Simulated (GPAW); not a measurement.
# Settings that the conductance of a C4 chain between two Cr chains needs, part 2 of 4

How do the numerical settings move the conductance of a C4 chain between two Cr chains?

GPAW 26.7.0; GPAW LCAO, PAW setups; Landauer transmission from Green's functions with principal layers (ASE), zero bias.

So far, conductance (G₀): step 2 (the reference run) 0.933; step 3 (varying the width of the vacuum box) 0.900; step 4 (width of the vacuum box, box 6 × 6 Å) 0.897.

## (5) Varying the width of the vacuum box, box 7.5 × 7.5 Å

The cell differs from the one that the last finished run ended in (a 6.000 → 7.500 Å, b 6.000 → 7.500 Å).

The input, run.py:

```python
import json
import numpy as np
from ase import Atoms
from ase.transport.calculators import TransportCalculator
from gpaw import GPAW, FermiDirac
from gpaw.lcao.tools import get_lcao_hamiltonian
from scipy.linalg import eigh

# The junction with lead layers at both ends, along the third cell vector
device = Atoms(
    ['Cr', 'Cr', 'Cr', 'Cr', 'Cr', 'C', 'C', 'C', 'C', 'Cr', 'Cr', 'Cr', 'Cr', 'Cr'],
    positions=[
        [3.75000, 3.75000, 1.20000],
        [3.75000, 3.75000, 3.60000],
        [3.75000, 3.75000, 6.00000],
        [3.75000, 3.75000, 8.40000],
        [3.75000, 3.75000, 10.80000],
        [3.75000, 3.75000, 12.55990],
        [3.75000, 3.75000, 13.78990],
        [3.75000, 3.75000, 15.12990],
        [3.75000, 3.75000, 16.35990],
        [3.75000, 3.75000, 18.11980],
        [3.75000, 3.75000, 20.51980],
        [3.75000, 3.75000, 22.91980],
        [3.75000, 3.75000, 25.31980],
        [3.75000, 3.75000, 27.71980]],
    cell=[[7.5, 0.0, 0.0], [0.0, 7.5, 0.0], [0.0, 0.0, 28.9198]],
    pbc=True,
    magmoms=[4.0, 4.0, 4.0, 4.0, 4.0, 0.0, 0.0, 0.0, 0.0, 4.0, 4.0, 4.0, 4.0, 4.0])

# One principal layer of the lead: the first 3 atoms of the device
lead = Atoms(
    ['Cr', 'Cr', 'Cr'],
    positions=[
        [3.75000, 3.75000, 1.20000],
        [3.75000, 3.75000, 3.60000],
        [3.75000, 3.75000, 6.00000]],
    cell=[[7.5, 0.0, 0.0], [0.0, 7.5, 0.0], [0.0, 0.0, 7.2]],
    pbc=True,
    magmoms=[4.0, 4.0, 4.0])

settings = dict(mode='lcao', basis='dzp', xc='PBE', h=0.18,
                occupations=FermiDirac(0.1), maxiter=250,
                mixer=dict(beta=0.05, nmaxold=8, weight=100.0),
                convergence=dict(density=0.0001))
energies = np.arange(-2, 2 + 1e-9, 0.05)
eta = 0.0001
n1, n2 = 1, 1
# k and -k transmit alike, so half of the mesh across the current serves
mesh = [(i, j) for i in range(n1) for j in range(n2) if (i, j) <= (-i % n1, -j % n2)]
weights = np.array([1 if (i, j) == (-i % n1, -j % n2) else 2 for i, j in mesh]) / (n1 * n2)

# [... helper functions left out ...]
fermi_lead = ground_state(lead, (1, 1, 16), 'lead.txt')
fermi_device = ground_state(device, (1, 1, 3), 'device.txt')
# [... loop over the mesh left out, but for ...]
        # Shift the lead onto the potential of the device's first layer
        shift = ((H[:, 0, 0] - H0[:, 0, 0]) / S0[0, 0]).real.mean()
# [...]
kT = 8.617333e-5 * 77
bias = [0.1, 0.2, 0.5, 1.0, 1.5, 2.0]
# [... integrals and printing left out ...]
```

Launch:

```console
$ OMP_NUM_THREADS=1 OPENBLAS_NUM_THREADS=2 python run.py
```

The program printed:

```text
basis functions: device 202, principal layer 45
Fermi level: lead -1.3816 eV, device -1.8561 eV; lead shifted by 0.0033 eV
largest coupling past the next layer 4.63e-05 eV, largest misfit of the first layer 0.060 eV
  E-E_F (eV)   T up        T down      [channel counts left out]
    -2.000    1.8369e+00  2.5515e-04
    -1.950    1.8580e+00  2.8791e-04
    -1.900    1.8761e+00  3.1643e-04
[...]
1.950    3.7138e-03  1.9905e+00
     2.000    3.7241e-03  1.9943e+00
conductance at 77 K: 0.92704 G0 a cell; thermopower 0.5397 uV/K
current from the zero-bias T(E) at 0.1 V: 7.1718 uA
current from the zero-bias T(E) at 0.2 V: 14.266 uA
current from the zero-bias T(E) at 0.5 V: 28.972 uA
current from the zero-bias T(E) at 1.0 V: 55.597 uA
current from the zero-bias T(E) at 1.5 V: 93.661 uA
current from the zero-bias T(E) at 2.0 V: 132.22 uA
```

Elapsed: 1.8 min, on 2 threads of Intel Xeon 6975P-C (Granite Rapids), shared host; peak memory 1.2 GiB.

Each spin. Transmission, zone mean against energy, zero at the Fermi level:

| energy (eV) | T, spin up | T, spin down |
| --- | --- | --- |
| -2.000 | 1.84 | 2.6e-4 |
| -1.800 | 1.91 | 3.6e-4 |
| -1.600 | 1.95 | 3.9e-4 |
| -1.400 | 1.98 | 3.7e-4 |
| -1.200 | 2.00 | 3.4e-4 |
| -1.100 | 2.00 | 3.3e-4 |
| -1.000 | 2.00 | 3.2e-4 |
| -0.800 | 1.99 | 3.2e-4 |
| -0.600 | 1.97 | 3.2e-4 |
| -0.400 | 1.94 | 3.2e-4 |
| -0.200 | 1.91 | 3.3e-4 |
| 0.000 | 1.86 | 3.3e-4 |
| 0.200 | 0.00374 | 3.1e-4 |
| 0.400 | 0.00339 | 1.91 |
| 0.600 | 0.00339 | 1.96 |
| 0.800 | 0.00341 | 1.99 |
| 1.000 | 0.00346 | 1.98 |
| 1.200 | 0.00351 | 1.94 |
| 1.400 | 0.00357 | 1.94 |
| 1.600 | 0.00363 | 1.95 |
| 1.800 | 0.00368 | 1.98 |
| 2.000 | 0.00372 | 1.99 |

The conductance, 0.927 G₀, lies 0.6 % below that of the base run.

## (6) Varying the width of the vacuum box, box 11 × 11 Å

The cell differs from the one that the last finished run ended in (a 7.500 → 11.000 Å, b 7.500 → 11.000 Å).

run.py, as its differences from that of step 5:

```diff
@@ -12,17 +12,17 @@
     positions=[
-        [3.75000, 3.75000, 1.20000],
-        [3.75000, 3.75000, 3.60000],
-        [3.75000, 3.75000, 6.00000],
-        [3.75000, 3.75000, 8.40000],
-        [3.75000, 3.75000, 10.80000],
-        [3.75000, 3.75000, 12.55990],
-        [3.75000, 3.75000, 13.78990],
-        [3.75000, 3.75000, 15.12990],
-        [3.75000, 3.75000, 16.35990],
-        [3.75000, 3.75000, 18.11980],
-        [3.75000, 3.75000, 20.51980],
-        [3.75000, 3.75000, 22.91980],
-        [3.75000, 3.75000, 25.31980],
-        [3.75000, 3.75000, 27.71980]],
-    cell=[[7.5, 0.0, 0.0], [0.0, 7.5, 0.0], [0.0, 0.0, 28.9198]],
+        [5.50000, 5.50000, 1.20000],
+        [5.50000, 5.50000, 3.60000],
+        [5.50000, 5.50000, 6.00000],
+        [5.50000, 5.50000, 8.40000],
+        [5.50000, 5.50000, 10.80000],
+        [5.50000, 5.50000, 12.55990],
+        [5.50000, 5.50000, 13.78990],
+        [5.50000, 5.50000, 15.12990],
+        [5.50000, 5.50000, 16.35990],
+        [5.50000, 5.50000, 18.11980],
+        [5.50000, 5.50000, 20.51980],
+        [5.50000, 5.50000, 22.91980],
+        [5.50000, 5.50000, 25.31980],
+        [5.50000, 5.50000, 27.71980]],
+    cell=[[11.0, 0.0, 0.0], [0.0, 11.0, 0.0], [0.0, 0.0, 28.9198]],
     pbc=True,
@@ -34,6 +34,6 @@
     positions=[
-        [3.75000, 3.75000, 1.20000],
-        [3.75000, 3.75000, 3.60000],
-        [3.75000, 3.75000, 6.00000]],
-    cell=[[7.5, 0.0, 0.0], [0.0, 7.5, 0.0], [0.0, 0.0, 7.2]],
+        [5.50000, 5.50000, 1.20000],
+        [5.50000, 5.50000, 3.60000],
+        [5.50000, 5.50000, 6.00000]],
+    cell=[[11.0, 0.0, 0.0], [0.0, 11.0, 0.0], [0.0, 0.0, 7.2]],
     pbc=True,
```

The program printed:

```text
basis functions: device 202, principal layer 45
Fermi level: lead -2.0969 eV, device -2.5335 eV; lead shifted by 0.0180 eV
largest coupling past the next layer 4.63e-05 eV, largest misfit of the first layer 0.061 eV
  E-E_F (eV)   T up        T down      [channel counts left out]
    -2.000    1.8427e+00  2.4542e-04
    -1.950    1.8653e+00  2.7844e-04
    -1.900    1.8843e+00  3.0789e-04
[...]
1.950    3.5536e-03  1.9877e+00
     2.000    3.5560e-03  1.9920e+00
conductance at 77 K: 0.93183 G0 a cell; thermopower 0.3742 uV/K
current from the zero-bias T(E) at 0.1 V: 7.221 uA
current from the zero-bias T(E) at 0.2 V: 14.448 uA
current from the zero-bias T(E) at 0.5 V: 29.784 uA
current from the zero-bias T(E) at 1.0 V: 56.231 uA
current from the zero-bias T(E) at 1.5 V: 94.118 uA
current from the zero-bias T(E) at 2.0 V: 132.61 uA
```

Wall time 3.1 min (2 threads); peak memory 2.1 GiB.

Each spin. The transmission, zone mean by energy, zero at the Fermi level:

| energy (eV) | T, spin up | T, spin down |
| --- | --- | --- |
| -2.00 | 1.84 | 2.5e-4 |
| -1.85 | 1.90 | 3.3e-4 |
| -1.70 | 1.93 | 3.8e-4 |
| -1.60 | 1.95 | 3.9e-4 |
| -1.45 | 1.96 | 3.8e-4 |
| -1.30 | 1.98 | 3.6e-4 |
| -1.15 | 2.00 | 3.4e-4 |
| -1.05 | 2.00 | 3.3e-4 |
| -0.90 | 1.99 | 3.2e-4 |
| -0.75 | 1.98 | 3.1e-4 |
| -0.60 | 1.98 | 3.1e-4 |
| -0.50 | 1.97 | 3.2e-4 |
| -0.35 | 1.96 | 3.2e-4 |
| -0.20 | 1.93 | 3.2e-4 |
| -0.05 | 1.88 | 3.2e-4 |
| 0.00 | 1.86 | 3.2e-4 |
| 0.05 | 1.85 | 3.2e-4 |
| 0.20 | 0.00519 | 3.1e-4 |
| 0.35 | 0.00342 | 2.8e-4 |
| 0.50 | 0.00342 | 1.85 |
| 0.60 | 0.00342 | 1.93 |
| 0.75 | 0.00344 | 1.98 |
| 0.90 | 0.00346 | 1.98 |
| 1.05 | 0.00348 | 1.95 |
| 1.15 | 0.00349 | 1.93 |
| 1.30 | 0.00350 | 1.91 |
| 1.45 | 0.00352 | 1.92 |
| 1.60 | 0.00353 | 1.94 |
| 1.70 | 0.00354 | 1.96 |
| 1.85 | 0.00355 | 1.98 |
| 2.00 | 0.00356 | 1.99 |

The conductance equals that of the base run to 0.2 %.

## (7) Varying the width of the vacuum box, box 13 × 13 Å

The cell differs from the one that the last finished run ended in (a 11.000 → 13.000 Å, b 11.000 → 13.000 Å).

run.py, as its differences from that of step 6:

```diff
@@ -12,17 +12,17 @@
     positions=[
-        [5.50000, 5.50000, 1.20000],
-        [5.50000, 5.50000, 3.60000],
-        [5.50000, 5.50000, 6.00000],
-        [5.50000, 5.50000, 8.40000],
-        [5.50000, 5.50000, 10.80000],
-        [5.50000, 5.50000, 12.55990],
-        [5.50000, 5.50000, 13.78990],
-        [5.50000, 5.50000, 15.12990],
-        [5.50000, 5.50000, 16.35990],
-        [5.50000, 5.50000, 18.11980],
-        [5.50000, 5.50000, 20.51980],
-        [5.50000, 5.50000, 22.91980],
-        [5.50000, 5.50000, 25.31980],
-        [5.50000, 5.50000, 27.71980]],
-    cell=[[11.0, 0.0, 0.0], [0.0, 11.0, 0.0], [0.0, 0.0, 28.9198]],
+        [6.50000, 6.50000, 1.20000],
+        [6.50000, 6.50000, 3.60000],
+        [6.50000, 6.50000, 6.00000],
+        [6.50000, 6.50000, 8.40000],
+        [6.50000, 6.50000, 10.80000],
+        [6.50000, 6.50000, 12.55990],
+        [6.50000, 6.50000, 13.78990],
+        [6.50000, 6.50000, 15.12990],
+        [6.50000, 6.50000, 16.35990],
+        [6.50000, 6.50000, 18.11980],
+        [6.50000, 6.50000, 20.51980],
+        [6.50000, 6.50000, 22.91980],
+        [6.50000, 6.50000, 25.31980],
+        [6.50000, 6.50000, 27.71980]],
+    cell=[[13.0, 0.0, 0.0], [0.0, 13.0, 0.0], [0.0, 0.0, 28.9198]],
     pbc=True,
@@ -34,6 +34,6 @@
     positions=[
-        [5.50000, 5.50000, 1.20000],
-        [5.50000, 5.50000, 3.60000],
-        [5.50000, 5.50000, 6.00000]],
-    cell=[[11.0, 0.0, 0.0], [0.0, 11.0, 0.0], [0.0, 0.0, 7.2]],
+        [6.50000, 6.50000, 1.20000],
+        [6.50000, 6.50000, 3.60000],
+        [6.50000, 6.50000, 6.00000]],
+    cell=[[13.0, 0.0, 0.0], [0.0, 13.0, 0.0], [0.0, 0.0, 7.2]],
     pbc=True,
```

The program printed:

```text
basis functions: device 202, principal layer 45
Fermi level: lead -2.2895 eV, device -2.7153 eV; lead shifted by 0.0276 eV
largest coupling past the next layer 4.63e-05 eV, largest misfit of the first layer 0.062 eV
  E-E_F (eV)   T up        T down      [channel counts left out]
    -2.000    1.8388e+00  2.4672e-04
    -1.950    1.8638e+00  2.7958e-04
    -1.900    1.8852e+00  3.0908e-04
[...]
1.950    3.5679e-03  1.9878e+00
     2.000    3.5704e-03  1.9918e+00
conductance at 77 K: 0.92919 G0 a cell; thermopower 0.2949 uV/K
current from the zero-bias T(E) at 0.1 V: 7.2068 uA
current from the zero-bias T(E) at 0.2 V: 14.458 uA
current from the zero-bias T(E) at 0.5 V: 33.64 uA
current from the zero-bias T(E) at 1.0 V: 59.793 uA
current from the zero-bias T(E) at 1.5 V: 97.608 uA
current from the zero-bias T(E) at 2.0 V: 136.08 uA
```

The job ended after 4.3 min (2 threads; peak memory 2.9 GiB).

Each spin. Table of transmission, zone mean by energy, zero at the Fermi level:

| energy (eV) | T, spin up | T, spin down |
| --- | --- | --- |
| -2.000 | 1.84 | 2.5e-4 |
| -1.800 | 1.92 | 3.5e-4 |
| -1.600 | 1.95 | 3.9e-4 |
| -1.400 | 1.97 | 3.7e-4 |
| -1.200 | 1.99 | 3.5e-4 |
| -1.050 | 2.00 | 3.3e-4 |
| -1.000 | 2.00 | 3.3e-4 |
| -0.800 | 1.99 | 3.2e-4 |
| -0.600 | 1.98 | 3.1e-4 |
| -0.400 | 1.97 | 3.2e-4 |
| -0.200 | 1.94 | 3.3e-4 |
| 0.000 | 1.86 | 3.2e-4 |
| 0.200 | 1.93 | 3.1e-4 |
| 0.400 | 0.00343 | 1.34 |
| 0.600 | 0.00344 | 1.91 |
| 0.800 | 0.00347 | 1.98 |
| 1.000 | 0.00349 | 1.96 |
| 1.200 | 0.00351 | 1.91 |
| 1.400 | 0.00353 | 1.90 |
| 1.600 | 0.00354 | 1.94 |
| 1.800 | 0.00356 | 1.97 |
| 2.000 | 0.00357 | 1.99 |

The conductance, 0.929 G₀, lies 0.4 % below that of the base run.

## (8) Convergence in the width of the vacuum box

The runs and the base run on one axis.

This step: convergence of the conductance (GPAW 26.7.0).

The conductance by width of the vacuum box:

| width of the vacuum box (Å) | conductance (G₀) |
| --- | --- |
| 5.00 | 0.900 |
| 6.00 | 0.897 |
| 7.50 | 0.927 |
| 9.00 | 0.933 |
| 11.00 | 0.932 |
| 13.00 | 0.929 |

## (9) Periods in a principal layer

A principal layer must be long enough that orbitals couple only to the neighbouring layers.

This step: GPAW LCAO, PAW setups; Landauer transmission from Green's functions with principal layers (ASE), zero bias (GPAW 26.7.0).

The input, run.py:

```python
import json
import numpy as np
from ase import Atoms
from ase.transport.calculators import TransportCalculator
from gpaw import GPAW, FermiDirac
from gpaw.lcao.tools import get_lcao_hamiltonian
from scipy.linalg import eigh

# The junction with lead layers at both ends, along the third cell vector
device = Atoms(
    ['Cr', 'Cr', 'Cr', 'Cr', 'Cr', 'C', 'C', 'C', 'C', 'Cr', 'Cr', 'Cr', 'Cr', 'Cr'],
    positions=[
        [4.50000, 4.50000, 1.20000],
        [4.50000, 4.50000, 3.60000],
        [4.50000, 4.50000, 6.00000],
        [4.50000, 4.50000, 8.40000],
        [4.50000, 4.50000, 10.80000],
        [4.50000, 4.50000, 12.55990],
        [4.50000, 4.50000, 13.78990],
        [4.50000, 4.50000, 15.12990],
        [4.50000, 4.50000, 16.35990],
        [4.50000, 4.50000, 18.11980],
        [4.50000, 4.50000, 20.51980],
        [4.50000, 4.50000, 22.91980],
        [4.50000, 4.50000, 25.31980],
        [4.50000, 4.50000, 27.71980]],
    cell=[[9.0, 0.0, 0.0], [0.0, 9.0, 0.0], [0.0, 0.0, 28.9198]],
    pbc=True,
    magmoms=[4.0, 4.0, 4.0, 4.0, 4.0, 0.0, 0.0, 0.0, 0.0, 4.0, 4.0, 4.0, 4.0, 4.0])

# One principal layer of the lead: the first 1 atoms of the device
lead = Atoms(
    ['Cr'],
    positions=[
        [4.50000, 4.50000, 1.20000]],
    cell=[[9.0, 0.0, 0.0], [0.0, 9.0, 0.0], [0.0, 0.0, 2.4]],
    pbc=True,
    magmoms=[4.0])

settings = dict(mode='lcao', basis='dzp', xc='PBE', h=0.18,
                occupations=FermiDirac(0.1), maxiter=250,
                mixer=dict(beta=0.05, nmaxold=8, weight=100.0),
                convergence=dict(density=0.0001))
energies = np.arange(-2, 2 + 1e-9, 0.05)
eta = 0.0001
n1, n2 = 1, 1
# k and -k transmit alike, so half of the mesh across the current serves
mesh = [(i, j) for i in range(n1) for j in range(n2) if (i, j) <= (-i % n1, -j % n2)]
weights = np.array([1 if (i, j) == (-i % n1, -j % n2) else 2 for i, j in mesh]) / (n1 * n2)

# [... helper functions left out ...]
fermi_lead = ground_state(lead, (1, 1, 46), 'lead.txt')
fermi_device = ground_state(device, (1, 1, 3), 'device.txt')
# [... loop over the mesh left out, but for ...]
        # Shift the lead onto the potential of the device's first layer
        shift = ((H[:, 0, 0] - H0[:, 0, 0]) / S0[0, 0]).real.mean()
# [...]
kT = 8.617333e-5 * 77
bias = [0.1, 0.2, 0.5, 1.0, 1.5, 2.0]
# [... integrals and printing left out ...]
```

The program printed:

```text
LinAlgError: The leading minor of order 14 of B is not positive definite. The factorization of B could not be completed and no eigenvalues or eigenvectors were computed.
```

The job ended after 2.4 min (2 threads; peak memory 1.6 GiB).

The run ended with an error.

The program's message: “LinAlgError: The leading minor of order 14 of B is not positive definite. The factorization of B could not be completed and no eigenvalues or eigenvectors were computed.”

## (10) Periods in a principal layer

run.py, as its differences from that of step 9:

```diff
@@ -30,10 +30,11 @@
 
-# One principal layer of the lead: the first 1 atoms of the device
+# One principal layer of the lead: the first 2 atoms of the device
 lead = Atoms(
-    ['Cr'],
+    ['Cr', 'Cr'],
     positions=[
-        [4.50000, 4.50000, 1.20000]],
-    cell=[[9.0, 0.0, 0.0], [0.0, 9.0, 0.0], [0.0, 0.0, 2.4]],
+        [4.50000, 4.50000, 1.20000],
+        [4.50000, 4.50000, 3.60000]],
+    cell=[[9.0, 0.0, 0.0], [0.0, 9.0, 0.0], [0.0, 0.0, 4.8]],
     pbc=True,
-    magmoms=[4.0])
+    magmoms=[4.0, 4.0])
 
@@ -51,3 +52,3 @@
 # [... helper functions left out ...]
-fermi_lead = ground_state(lead, (1, 1, 46), 'lead.txt')
+fermi_lead = ground_state(lead, (1, 1, 23), 'lead.txt')
 fermi_device = ground_state(device, (1, 1, 3), 'device.txt')
```

The program printed:

```text
basis functions: device 202, principal layer 30
Fermi level: lead -1.7693 eV, device -2.2183 eV; lead shifted by 0.0016 eV
largest coupling past the next layer 2.09e-02 eV, largest misfit of the first layer 0.048 eV
  E-E_F (eV)   T up        T down      [channel counts left out]
    -2.000    1.8480e+00  2.5389e-04
    -1.950    1.8668e+00  2.8777e-04
    -1.900    1.8822e+00  3.1736e-04
    -1.850    1.8950e+00  3.4187e-04
    -1.800    1.9060e+00  3.6091e-04
    -1.750    1.9156e+00  3.7453e-04
    -1.700    1.9231e+00  3.8309e-04
    -1.650    1.9335e+00  3.8719e-04
    -1.600    1.9417e+00  3.8756e-04
    -1.550    1.9509e+00  3.8495e-04
    -1.500    1.9574e+00  3.8010e-04
    -1.450    1.9654e+00  3.7368e-04
    -1.400    1.9729e+00  3.6625e-04
    -1.350    1.9798e+00  3.5828e-04
    -1.300    1.9858e+00  3.5015e-04
    -1.250    1.9909e+00  3.4214e-04
[...]
1.650    3.4742e-03  1.9503e+00
     1.700    3.4529e-03  1.9570e+00
     1.750    3.4306e-03  1.9637e+00
     1.800    3.4073e-03  1.9703e+00
     1.850    3.3830e-03  1.9739e+00
     1.900    3.3578e-03  1.9821e+00
     1.950    3.3317e-03  1.9877e+00
     2.000    3.3047e-03  1.9925e+00
conductance at 77 K: 0.93688 G0 a cell; thermopower 0.4644 uV/K
current from the zero-bias T(E) at 0.1 V: 7.2502 uA
current from the zero-bias T(E) at 0.2 V: 14.437 uA
current from the zero-bias T(E) at 0.5 V: 29.344 uA
current from the zero-bias T(E) at 1.0 V: 55.931 uA
current from the zero-bias T(E) at 1.5 V: 93.938 uA
current from the zero-bias T(E) at 2.0 V: 132.47 uA
```

It took 2.5 min on 2 threads; peak memory 1.7 GiB.

This step gave:

- conductance: 0.9369 G₀
- largest coupling past the next principal layer: 0.02086 eV
- largest misfit of the first principal layer: 0.04811 eV
- shift that aligns the lead: 0.001579 eV
- basis functions of a principal layer: 30
- transmission at the Fermi level, spin up: 1.875
- transmission at the Fermi level, spin down: 2.36e-4

Each spin. Table of transmission, zone mean by energy, zero at the Fermi level:

| energy (eV) | T, spin up | T, spin down |
| --- | --- | --- |
| -2.00 | 1.85 | 2.5e-4 |
| -1.90 | 1.88 | 3.2e-4 |
| -1.80 | 1.91 | 3.6e-4 |
| -1.70 | 1.92 | 3.8e-4 |
| -1.55 | 1.95 | 3.8e-4 |
| -1.45 | 1.97 | 3.7e-4 |
| -1.35 | 1.98 | 3.6e-4 |
| -1.25 | 1.99 | 3.4e-4 |
| -1.15 | 2.00 | 3.3e-4 |
| -1.05 | 2.00 | 3.1e-4 |
| -0.90 | 2.00 | 3.0e-4 |
| -0.80 | 1.99 | 3.0e-4 |
| -0.70 | 1.98 | 2.9e-4 |
| -0.60 | 1.97 | 3.0e-4 |
| -0.50 | 1.96 | 3.0e-4 |
| -0.40 | 1.95 | 3.2e-4 |
| -0.25 | 1.93 | 4.9e-4 |
| -0.15 | 1.91 | 1.3e-4 |
| -0.05 | 1.89 | 2.2e-4 |
| 0.00 | 1.87 | 2.4e-4 |
| 0.05 | 1.85 | 2.4e-4 |
| 0.15 | 1.56 | 2.5e-4 |
| 0.25 | 0.00364 | 2.5e-4 |
| 0.40 | 0.00362 | 1.86 |
| 0.50 | 0.00362 | 1.85 |
| 0.60 | 0.00362 | 1.95 |
| 0.70 | 0.00363 | 1.98 |
| 0.80 | 0.00363 | 1.99 |
| 0.90 | 0.00364 | 1.98 |
| 1.05 | 0.00363 | 1.95 |
| 1.15 | 0.00362 | 1.94 |
| 1.25 | 0.00360 | 1.92 |
| 1.35 | 0.00358 | 1.92 |
| 1.45 | 0.00355 | 1.93 |
| 1.55 | 0.00351 | 1.94 |
| 1.70 | 0.00345 | 1.96 |
| 1.80 | 0.00341 | 1.97 |
| 1.90 | 0.00336 | 1.98 |
| 2.00 | 0.00330 | 1.99 |

Not self-consistent under bias; the bias window is split evenly. Table of current through one cell, from the zero-bias transmission by bias:

| bias (V) | current through one cell, from the zero-bias transmission (μA) |
| --- | --- |
| 0.100 | 7.25 |
| 0.200 | 14.4 |
| 0.500 | 29.3 |
| 1.000 | 55.9 |
| 1.500 | 93.9 |
| 2.000 | 132 |

The conductance, 0.937 G₀, lies 0.4 % above that of the base run. Couplings past the next layer reach 0.021 eV, too large to drop without error; the matrix elements of the cell's first layer differ from the bulk lead's by up to 0.048 eV. That layer keeps its own values in the calculation, and only beyond it is the lead taken as perfect.

[end of part 2 of 4]

[Logs are printed without paths, hosts, clocks, repeated set-up lines and the standing remarks that a program may print on its own settings, such as how far it seeks lower states.]

[Hosts, paths, dates, database ids (printed as entryN), source tags and the programs' standing remarks are cut or masked in the printed files.]
